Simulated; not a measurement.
# SrCl2 (fluorite (111) film, 3 layers): band gap by G0W0 on LDA

Aim: the quasiparticle gap of SrCl2 (fluorite (111) film, 3 layers), starting from LDA.

Method: LDA, then G0W0 on it, plane waves, PAW.

### Step 1. Starting point

The cell holds 9 atoms: 6 Cl and 3 Sr. Its edges and angles: a = 4.933 Å, b = 4.933 Å, c = 47.300 Å, α = 90.0°, β = 90.0°, γ = 120.0°. It derives from SrCl2. Vacuum lies along c.

The start is a generated structure, not a measured one. The default PAW set here is soft_2. Its files were made with PBE. The Coulomb interaction is cut off across the vacuum.

### Step 2. Relaxing the structure

A relaxation at this level of theory: leftover forces would pass straight into the levels.

This step: DFT, LDA, plane waves, PAW.

Input file input.yaml:

```yaml
crystal:
  lattice:
    - [4.9332718803, 0.0, 0.0]
    - [-2.4666359402, 4.2723387721, 0.0]
    - [0.0, 0.0, 47.3]
  atoms:
    - { symbol: Cl, position: [0.6666666667, 0.3333333333, 0.5638689158] }
    - { symbol: Sr, position: [0.0, 0.0, 0.5851585544] }
    - { symbol: Cl, position: [0.3333333333, 0.6666666667, 0.606448193] }
    - { symbol: Cl, position: [0.3333333333, 0.6666666667, 0.4787103614] }
    - { symbol: Sr, position: [0.6666666667, 0.3333333333, 0.5] }
    - { symbol: Cl, position: [0.0, 0.0, 0.5212896386] }
    - { symbol: Cl, position: [0.0, 0.0, 0.393551807] }
    - { symbol: Sr, position: [0.3333333333, 0.6666666667, 0.4148414456] }
    - { symbol: Cl, position: [0.6666666667, 0.3333333333, 0.4361310842] }
  periodic: [true, true, false]
kpoints:
  mp_grid: { grid: [6, 6, 1] }
hamiltonian:
  xc: lda
scf:
  occupations: { method: fermi_dirac, width: 0.02 }
relax:
  f_tol: 0.02
  max_steps: 100
```

Command:

```
$ dft run input.yaml --threads 4 --pin off --max-ram 17510MiB --backend cpu --events-out ev --progress --plain --runs-dir out
```

Numbers of over 12 decimals in the logs are rounded to 6 here.

The program printed:

```text
Engine: dft, aarch64-unknown-linux-gnu
Pseudopotentials: kind: paw
Pseudopotential: Cl, paw, valence charge 7, recommended cutoff 420 eV (normal), Cl.paw
Pseudopotential: Sr, paw, valence charge 10, recommended cutoff 420 eV (normal), Sr.paw
Functional definition: SPW92
  exchange = slater_x
  correlation = pw_c
Crystal: 9 atoms, lattice volume = 996.924 Å³
Basis set: ecut = 420 eV, 19545 PW (Γ)
Bands: 45, of which v1, the nominal top of the filled ones, is band 36 counted from 1 (35 counted from 0)
Symmetry: 12 space group operations
Space group: P-3m1 (ITA 164), of the structure as read, at distance tolerance 1.0e-4 Å
k-points: 7 of 36
Non-local potential: Cl, projectors of the file, l = 0: 2, l = 1: 2, l = 2: 2
Non-local potential: Sr, projectors of the file, l = 0: 3, l = 1: 2, l = 2: 2
PAW form: soft (Blöchl's): semilocal exchange-correlation on the pseudo side does not see the compensation charge
PAW frozen core: Cl, regenerated for the run's functional, and the local potential with it (the file was generated under x = pbe(κ = 0.804, μ = 0.219515), c = pbe(β = 0.066725))
PAW frozen core: Sr, regenerated for the run's functional, and the local potential with it (the file was generated under x = pbe(κ = 0.804, μ = 0.219515), c = pbe(β = 0.066725))
PAW one-centre angular grid: Cl, 110 points (default); XC on 64 Gauss nodes
PAW one-centre angular grid: Sr, 110 points (default); XC on 64 Gauss nodes
Initial density: superposition of atomic densities (neutral atoms: chi_scale 0, normalization atom), corrected by the library's trained network
Initial wavefunctions: pseudopotential atomic-orbital guess
Functional: x = slater, c = lda
SCF iter   1: F=—  HF=-16619.289735 eV  |F-HF|=—  |Δ(HF+E_count)|=         —  Δρ=3.09e-3  dr2=1.00e-1  ethr=1.77e-3  ⟨swp⟩=24.7  Hψ=3088  notcnv=0
preconditioner: auto → Resta (q_TF=auto, 1.761 Å⁻¹)  ε∞=1.5  [insulator: Δε(μ)=4.752 eV  Ē_g=13.207 eV  σ=0.020 eV  W_gap=1.00  n_scr=116 (ndim 8)  ℏωp=9.6 eV  f_vac=0.725  D(μ)=0.00/eV (n_scr^D=0)  ε∞_Penn≈1.5  vacuum switching on, ρ_ref=1.3e-2 e/Å³]
SCF iter   2: F=—  HF=-16619.266598 eV  |F-HF|=—  |Δ(HF+E_count)|=   2.31e-2  Δρ=1.39e-3  dr2=1.01e-2  ethr=1.39e-4  ⟨swp⟩=4.4  Hψ=742  notcnv=0  defer=19
SCF iter   3: F=—  HF=-16619.264473 eV  |F-HF|=—  |Δ(HF+E_count)|=   2.13e-3  Δρ=4.24e-4  dr2=1.24e-3  ethr=1.40e-5  ⟨swp⟩=2.7  Hψ=532  notcnv=0  defer=19
SCF iter   4: F=—  HF=-16619.264261 eV  |F-HF|=—  |Δ(HF+E_count)|=   2.11e-4  Δρ=4.70e-5  dr2=3.02e-5  ethr=1.73e-6  ⟨swp⟩=2.4  Hψ=576  notcnv=0  defer=19
iter 5 did not close the SCF: its close was put off for the readings that it lacked (scf_convergence_deferred on its scf_iter line)
SCF iter   5: F=-16619.264253 eV  HF=-16619.264256 eV  |F-HF|=2.56e-6  |Δ(HF+E_count)|=   5.75e-6  Δρ=1.66e-5  dr2=4.29e-6  ethr=4.19e-8  ⟨swp⟩=3.0  Hψ=652  notcnv=0  defer=19
SCF iter   6: F=-16619.264255 eV  HF=-16619.264255 eV  |F-HF|=3.40e-8  |Δ(HF+E_count)|=   4.07e-7  Δρ=5.02e-6  dr2=2.93e-7  ethr=5.95e-9  ⟨swp⟩=3.6  Hψ=1464  notcnv=0
SCF 1 converged in 6 iterations: F = -16619.264255 eV  dr2 = 2.93e-7
  greatest PAW one-centre occupation: 0.986 electrons in one spin orbital (limit 2), on the Sr atom at site 4 (counted from 0), in its partial waves of l = 0
relax step   1: F+E_penalty+E_count = -16619.26425522 eV  Δ(F+E_penalty+E_count) = +0.000e0 eV  max|allowed force component| = 3.554e-1 eV/Å  Δτ_max = 0.0000 Å  (6 SCF iters, dr2 threshold 1.00e-5 eV, accepted)
[...]
relax step   2: F+E_penalty+E_count = -16619.35698856 eV  Δ(F+E_penalty+E_count) = -9.273e-2 eV  max|allowed force component| = 1.405e-1 eV/Å  Δτ_max = 0.1931 Å  (6 SCF iters, dr2 threshold 7.89e-6 eV, accepted)
[...]
relax step   3: F+E_penalty+E_count = -16619.37401388 eV  Δ(F+E_penalty+E_count) = -1.703e-2 eV  max|allowed force component| = 8.718e-2 eV/Å  Δτ_max = 0.1309 Å  (6 SCF iters, dr2 threshold 1.23e-6 eV, accepted)
[...]
relax step   4: F+E_penalty+E_count = -16619.37590088 eV  Δ(F+E_penalty+E_count) = -1.887e-3 eV  max|allowed force component| = 3.087e-3 eV/Å  Δτ_max = 0.0233 Å  (5 SCF iters, dr2 threshold 1.19e-6 eV, accepted)
[...]
relax step   5: F+E_penalty+E_count = -16619.37590092 eV  Δ(F+E_penalty+E_count) = -3.362e-8 eV  max|allowed force component| = 3.136e-3 eV/Å  Δτ_max = 0.0000 Å  (2 SCF iters, accepted)
SCF converged after 2 iterations
Free energy (F): -16619.375901 eV
Harris-Foulkes:  -16619.375901 eV  (|F-HF|=1.15e-8)
Internal energy: -16619.375901 eV  (E = F + TS)
E sigma→0 (E₀):  -16619.375901 eV
Fermi energy:    -4.665624 eV
--- Per-component energies (eV) ---
  E_band       = -1174.330649
  E_kinetic    = 1703.317749
  E_local      = -183910.177524  (includes V_loc(G=0)·N_el)
  E_nonlocal   = 799.098020
  E_hartree    = 90784.544517
  E_xc         = -1151.574080
  E_vxc        = -1215.947204  (∫ρ·V_xc dr)
  E_paw        = -11542.957634  (= ΣΔE_a)
  E_vpaw       = -119.687117  (= ΣTr[D̂ρ^β])
  E_aug_tail   = 0.000591  (compensation charges beyond the density's cutoff)
  E_ewald      = 86696.347103
  E_core_change = 2.025357  (= ΣΔE_core)
  E_smearing   = -0.000000  (= −TS)
  E_closure    = 0.000000  (closes the sum)
  Σ components = -16619.375901   (vs F -16619.375901, Δ=0.00e0)
--- Forces (eV/Å), atoms counted from 1 ---
  atom   1  Cl     0.00000000    -0.00000000    -0.00313611
  atom   2  Sr     0.00000000    -0.00000000    -0.00003466
  atom   3  Cl     0.00000000     0.00000000    -0.00028988
  atom   4  Cl     0.00000000    -0.00000000    -0.00263879
  atom   5  Sr     0.00000000    -0.00000000     0.00000000
  atom   6  Cl    -0.00000000     0.00000000     0.00263879
  atom   7  Cl     0.00000000    -0.00000000     0.00028988
  atom   8  Sr     0.00000000     0.00000000     0.00003466
  atom   9  Cl    -0.00000000     0.00000000     0.00313611
  max |Σ_I F_I| component: 2.31e-18 eV/Å
--- Relaxed structure (5 steps of the walk, 5 accepted, 0 SCFs on fresh bases) ---
  F+E_penalty+E_count = -16619.37590092 eV   max|allowed force component| = 3.136e-3 eV/Å
  cell:  # Å, volume = 996.9236 Å³
    - [4.933272, 2.886745966544188e-11, 0.0]
    - [-2.466636, 4.272339, 0.0]
    - [0.0, 0.0, 47.3]
  atoms:
    - { symbol: Cl, position: [0.666667, 0.333333, 0.561119] }
    - { symbol: Sr, position: [0, 0, 0.579945] }
    - { symbol: Cl, position: [0.333333, 0.666667, 0.600517] }
    - { symbol: Cl, position: [0.333333, 0.666667, 0.480821] }
    - { symbol: Sr, position: [0.666667, 0.333333, 0.5] }
    - { symbol: Cl, position: [0, 0, 0.519179] }
    - { symbol: Cl, position: [0, 0, 0.399483] }
    - { symbol: Sr, position: [0.333333, 0.666667, 0.420055] }
    - { symbol: Cl, position: [0.666667, 0.333333, 0.438881] }
```

The job ended after 22 s (4 threads of Arm Neoverse V1, shared host; peak memory 1.4 GiB).

Step by step:

```
step  energy less that of the first step (eV)  largest force component (eV/Å)
   1                                   0.0000                          0.3554
   2                                  -0.0927                          0.1405
   3                                  -0.1098                          0.0872
   4                                  -0.1116                          0.0031
   5                                  -0.1116                          0.0031
```

Forces are held to the 12 operations that the run works with; a distortion that breaks them can't arise in this run.

The atoms that moved most (Å):

| atom | dx | dy | dz | length |
| --- | --- | --- | --- | --- |
| Cl3 | 0.000 | 0.000 | -0.281 | 0.281 |
| Cl7 | 0.000 | 0.000 | 0.281 | 0.281 |
| Sr8 | 0.000 | 0.000 | 0.247 | 0.247 |
| Sr2 | 0.000 | 0.000 | -0.247 | 0.247 |
| Cl9 | 0.000 | 0.000 | 0.130 | 0.130 |
| Cl1 | 0.000 | 0.000 | -0.130 | 0.130 |
| Cl4 | 0.000 | 0.000 | 0.100 | 0.100 |
| Cl6 | 0.000 | 0.000 | -0.100 | 0.100 |

The relaxed structure:

```cif
data_structure
_symmetry_space_group_name_H-M 'P 1'
_symmetry_Int_Tables_number 1
_cell_length_a 4.9333
_cell_length_b 4.9333
_cell_length_c 47.3000
_cell_angle_alpha 90.000
_cell_angle_beta 90.000
_cell_angle_gamma 120.000
_cell_volume 996.92
loop_
_atom_site_label
_atom_site_type_symbol
_atom_site_fract_x
_atom_site_fract_y
_atom_site_fract_z
_atom_site_occupancy
Cl1 Cl 0.66667 0.33333 0.56112 1
Sr2 Sr 0.00000 0.00000 0.57995 1
Cl3 Cl 0.33333 0.66667 0.60052 1
Cl4 Cl 0.33333 0.66667 0.48082 1
Sr5 Sr 0.66667 0.33333 0.50000 1
Cl6 Cl 0.00000 0.00000 0.51918 1
Cl7 Cl 0.00000 0.00000 0.39948 1
Sr8 Sr 0.33333 0.66667 0.42005 1
Cl9 Cl 0.66667 0.33333 0.43888 1
```

### Step 3. The LDA band structure

The cheap functional maps the bands first; the places of the edges decide which points the dearer methods must see.

The cell differs from the one that the last finished run ended in (c 47.300 → 42.200 Å).

Input file input.yaml:

```yaml
crystal:
  lattice:
    - [4.9332718803, 0.0, 0.0]
    - [-2.4666359402, 4.2723387721, 0.0]
    - [0.0, 0.0, 42.2]
  atoms:
    - { symbol: Cl, position: [0.6666666667, 0.3333333333, 0.5685053322] }
    - { symbol: Sr, position: [0.0, 0.0, 0.5896066622] }
    - { symbol: Cl, position: [0.3333333333, 0.6666666667, 0.612664676] }
    - { symbol: Cl, position: [0.3333333333, 0.6666666667, 0.4785028451] }
    - { symbol: Sr, position: [0.6666666667, 0.3333333333, 0.5] }
    - { symbol: Cl, position: [0.0, 0.0, 0.5214971549] }
    - { symbol: Cl, position: [0.0, 0.0, 0.387335324] }
    - { symbol: Sr, position: [0.3333333333, 0.6666666667, 0.4103933378] }
    - { symbol: Cl, position: [0.6666666667, 0.3333333333, 0.4314946678] }
  periodic: [true, true, false]
kpoints:
  mp_grid: { grid: [6, 6, 1] }
  band_path:
    path:
      - [0, 0, 0]
      - [0.5, 0, 0]
      - [0.3333333333333, 0.3333333333333, 0]
      - [0, 0, 0]
    npoints: 10
hamiltonian:
  xc: lda
scf:
  occupations: { method: fermi_dirac, width: 0.02 }
  n_extra_bands: 7
output:
  eigenvalues: true
  forces: true
  stress: true
  write_density: true
  write_potential: true
  elf: true
  volumetric_format: npy
```

The program printed:

```text
[...]
Crystal: 9 atoms, lattice volume = 889.433 Å³
Basis set: ecut = 420 eV, 17391 PW (Γ)
Bands: 43, of which v1, the nominal top of the filled ones, is band 36 counted from 1 (35 counted from 0)
Symmetry: 12 space group operations
[...]
k-points: 7 of 36
[...]
SCF iter   1: F=—  HF=-16619.403007 eV  |F-HF|=—  |Δ(HF+E_count)|=         —  Δρ=3.28e-3  dr2=9.81e-2  ethr=1.77e-3  ⟨swp⟩=23.1  Hψ=2831  notcnv=0
[...]
SCF iter   7: F=-16619.375897 eV  HF=-16619.375897 eV  |F-HF|=1.84e-9  |Δ(HF+E_count)|=   5.22e-8  Δρ=1.40e-6  dr2=1.87e-8  ethr=1.39e-10  ⟨swp⟩=27.6  Hψ=3743  notcnv=0
SCF 1 converged in 7 iterations: F = -16619.375897 eV  dr2 = 1.87e-8
[...]
NSCF: frozen V_eff on 31 k-points
WARN: The output density's exchange-correlation potential varies sharply where the density is thin. Do not read a vacuum level from v_tot or v_xc, or from such a field of the output density. On a cell that repeats whose density bears no net charge and no dipole along the vacuum's axis use v_es (v_loc + v_h of the components); under efield.dipole_correction with no amplitude use v_es + v_field, which holds any externa [...]
SCF converged after 7 iterations
Free energy (F): -16619.375897 eV
[...]
Internal energy: -16619.375897 eV  (E = F + TS)
E sigma→0 (E₀):  -16619.375897 eV
Fermi energy:    -4.665391 eV
[...]
--- Forces (eV/Å), atoms counted from 1 ---
  atom   1  Cl    -0.00000000     0.00000000    -0.00324434
  atom   2  Sr    -0.00000000     0.00000000    -0.00005636
  atom   3  Cl     0.00000000     0.00000000    -0.00059519
  atom   4  Cl    -0.00000000     0.00000000    -0.00267461
  atom   5  Sr    -0.00000000     0.00000000     0.00000000
  atom   6  Cl     0.00000000     0.00000000     0.00267461
  atom   7  Cl    -0.00000000    -0.00000000     0.00059519
  atom   8  Sr     0.00000000    -0.00000000     0.00005636
  atom   9  Cl     0.00000000     0.00000000     0.00324434
  max |Σ_I F_I| component: 3.47e-18 eV/Å
--- 2D stress c σ (N/m, compression-positive) ---
       -3.473456       0.000000       0.000000
        0.000000      -3.473456       0.000000
        0.000000       0.000000       0.000000
  P = ½ c Tr σ = -3.4735 N/m
--- Band table (eV; the first three rows and the last of 7) ---
  k-point 0: bands = [... 32 lower, -7.5781, -7.5781, -7.4653, -7.4653, -2.1699, -1.7673 (-1.7673°), -1.2371 (-1.2371°), -1.2371 (-1.2371°), ... 3 higher]
  k-point 1: bands = [... 32 lower, -7.5621, -7.4902, -7.4814, -7.4559, -1.7365 (-1.7365°), -1.5494 (-1.5494°), -1.0862 (-1.0862°), -1.0771 (-1.0771°), ... 3 higher]
  k-point 2: bands = [... 32 lower, -7.5490, -7.5364, -7.3818, -7.2819, -1.6117, -1.1602, -1.0208 (-1.0208°), -0.9072 (-0.9072°), ... 3 higher]
  k-point 6: bands = [... 32 lower, -7.4950, -7.4050, -7.3115, -7.3115, -1.3534, -1.3534, -0.8307, -0.6714, ... 3 higher]
  ° read free of the cell's end (the report's vacuum.weakly_bound_levels)
```

Wall time 20 s (4 threads); peak memory 1.4 GiB; 78 s of CPU time.

Reading the cycles: dr2 is the Hartree energy of the density residual (eV), the measure of convergence; HF is the Harris–Foulkes estimate of the energy, which meets the free energy F at convergence.

Numbers from this step:

```
filled bands                    : 36
gap                             : 5.018 eV
valence top at                  : M
conduction bottom at            : Γ
least direct gap                : 5.295 eV
cell height                     : 42.2 Å
thickness between outer atoms   : 9.509 Å
ionisation potential (top face) : 7.188 eV
electron affinity (top face)    : 2.170 eV
```

The gap is indirect, with the least direct gap 0.28 eV higher.

Electronic bands along the path, in eV, zero at the top of the highest nominally filled band:

```
  point  band 33  band 34  band 35  band 36  band 37  band 38  band 39  band 40
      Γ    -0.39    -0.39    -0.28    -0.28     5.02     5.42     5.95     5.95
halfway    -0.37    -0.32    -0.25    -0.19     5.71     5.83     6.12     6.14
      M    -0.41    -0.35    -0.12     0.00     5.38     5.93     6.35     6.44
halfway    -0.40    -0.21    -0.14    -0.04     5.59     5.95     6.37     6.37
      K    -0.31    -0.22    -0.12    -0.12     5.83     5.83     6.36     6.52
halfway    -0.34    -0.32    -0.24    -0.15     5.85     5.97     6.00     6.21
      Γ    -0.39    -0.39    -0.28    -0.28     5.02     5.42     5.95     5.95
```

ELF in the ca plane at fractional y = 0.000, with atoms of Sr and Cl within 0.2 Å of it. It is the smooth field of the valence electrons, not physical close to the nuclei.

Ten even steps from '0' (0.00) to '9' (0.87), each cell a mean:
```
00000000000000125899769974000001489868982497
00000000000000124799999851000000269999971279
00000000000000013578998510000000026898730025
00000000000000001356652100000000001344200000
00000000000000000111100001210012100000001220
00000000000000000000000002320123100000014431
00000000000000000000000012320123100000024541
00000000000000000000000001210022100000013431
00000000000000001234321000110011000122101110
00000000000000012467875200000000013677510002
00000000000000024689999731000000158999851158
00000000000000125899989973000000389989982399
00000000000000136899549984100001589736982496
```
Columns run along c (16.0 Å, from fractional 0.21 to 0.59 of the cell), rows up along a (4.9 Å). Atoms in or near the plane, at fractional coordinates: Cl at (0.52, 0.00), Cl at (0.39, 0.00).

Valence density in the ca plane at fractional y = 0.000, with atoms of Sr and Cl within 0.2 Å of it. It is the smooth field of the valence electrons, not physical close to the nuclei.

Ten steps, logarithmic in the rise over the least value, from '0' (0.0 e/Å³) to '9' (2.6 e/Å³), each cell a mean:
```
00000000000000002478888742100001358888864589
00000000000000001357887532100001246888753478
00000000000000001235665421110011234666432245
00000000000000000123333322211112223333222223
00000000000000000011222233322223332221112222
00000000000000000000112333332233333211122333
00000000000000000000112344333334433211122333
00000000000000000001112333332233332211122333
00000000000000000012232222221122222332222222
00000000000000000134554322111111223454322234
00000000000000001246776531100001235777643357
00000000000000001468998642100001257898754589
00000000000000002478769742100001358858864699
```
Columns run along c (16.0 Å, from fractional 0.21 to 0.59 of the cell), rows up along a (4.9 Å). Atoms in or near the plane, at fractional coordinates: Cl at (0.52, 0.00), Cl at (0.39, 0.00).

(Continued in part 2 of 2.)

[Paths, hosts, dates, memory and timing lines, banners, echoed tables and standing remarks are left out of the program output.]

[Logs are printed without paths, hosts, clocks, repeated set-up lines and the standing remarks that a program may print on its own settings, such as how far it seeks lower states.]

[Runs of the session that timed out or met a known fault of the program may be left out.]

[Cells called generated may have been cut or substituted from an entry of the Crystallography Open Database or the Materials Project.]

[Hosts, paths, dates, database ids (printed as entryN), source tags and the programs' standing remarks are cut or masked in the printed files.]
